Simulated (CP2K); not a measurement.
Acetic acid has these distinct O atoms: O3 (bonded to C and H) and O4 (bonded to C).

```xyz
8

C    -0.9587   -0.1457    0.0144
C     0.4635    0.2992   -0.1911
O     1.3443   -0.4717    0.5304
O     0.8386    1.2192   -0.8974
H    -1.6299    0.4989   -0.5585
H    -1.0759   -1.1897   -0.3054
H    -1.2128   -0.1034    1.0816
H     2.2308   -0.1069    0.3260
```

Their partial O K spectra (CP2K XAS_TDP, all-electron GAPW, PBEh(45%), aug-cc-pVDZ, TDA, GW2X-corrected core level, no relativity) are given in random order, each times the number of alike atoms.

Gaussian full width 0.5 eV, oscillator strength per eV, alike atoms added, rows of zeros left out:

```
E (eV)  curve 1  curve 2
532.00    0.008    0.000
532.25    0.049    0.000
532.50    0.072    0.000
532.75    0.027    0.000
533.00    0.002    0.000
535.75    0.001    0.003
536.00    0.002    0.018
536.25    0.002    0.033
536.50    0.001    0.036
536.75    0.005    0.036
537.00    0.006    0.012
537.25    0.004    0.001
537.50    0.005    0.000
537.75    0.003    0.000
538.00    0.001    0.003
538.25    0.001    0.011
538.50    0.004    0.012
538.75    0.009    0.005
539.00    0.012    0.009
539.25    0.013    0.019
539.50    0.006    0.033
539.75    0.005    0.031
540.00    0.006    0.018
540.25    0.004    0.027
540.50    0.004    0.023
540.75    0.004    0.007
541.00    0.004    0.007
541.25    0.006    0.010
541.50    0.018    0.009
541.75    0.022    0.011
542.00    0.012    0.016
542.25    0.024    0.022
542.50    0.035    0.013
542.75    0.019    0.012
543.00    0.008    0.009
543.25    0.004    0.004
543.50    0.001    0.001
543.75    0.001    0.001
544.00    0.003    0.005
544.25    0.004    0.011
544.50    0.002    0.008
544.75    0.002    0.004
545.00    0.010    0.003
545.25    0.021    0.006
545.50    0.022    0.004
545.75    0.010    0.001
546.00    0.002    0.001
```

**Question.** Which curve belongs to which atom?

Curve 1: O4 (bonded to C), leading line at 532.45 eV (f = 0.040 an atom), ionisation energy 537.98 eV, term value 5.53 eV. Curve 2: O3 (bonded to C and H), leading line at 536.21 eV (f = 0.016 an atom), ionisation energy 539.82 eV, term value 3.61 eV. The leading line of an atom is its first one with 35 % of the strongest within 2.5 eV of its lowest line over the strength cut. A line lies at the core ionisation energy, which rises as an atom loses charge to its neighbours or to a π system, less the term value, which is large for a low π* or σ* orbital with weight on that atom.

Run time: 14 s on 2 threads of Arm Neoverse V2, shared host (CP2K, core-level spectrum, PBEh(45%), all-electron, C2H4O2, 8 atoms, basis aug-cc-pVDZ).

[Banner, clock and machine lines of the logs are left out without a mark of their own.]

[Logs are printed without paths, hosts, clocks, repeated set-up lines and the standing remarks that a program may print on its own settings, such as how far it seeks lower states.]

[Hosts, paths, dates, database ids (printed as entryN), source tags and the programs' standing remarks are cut or masked in the printed files.]
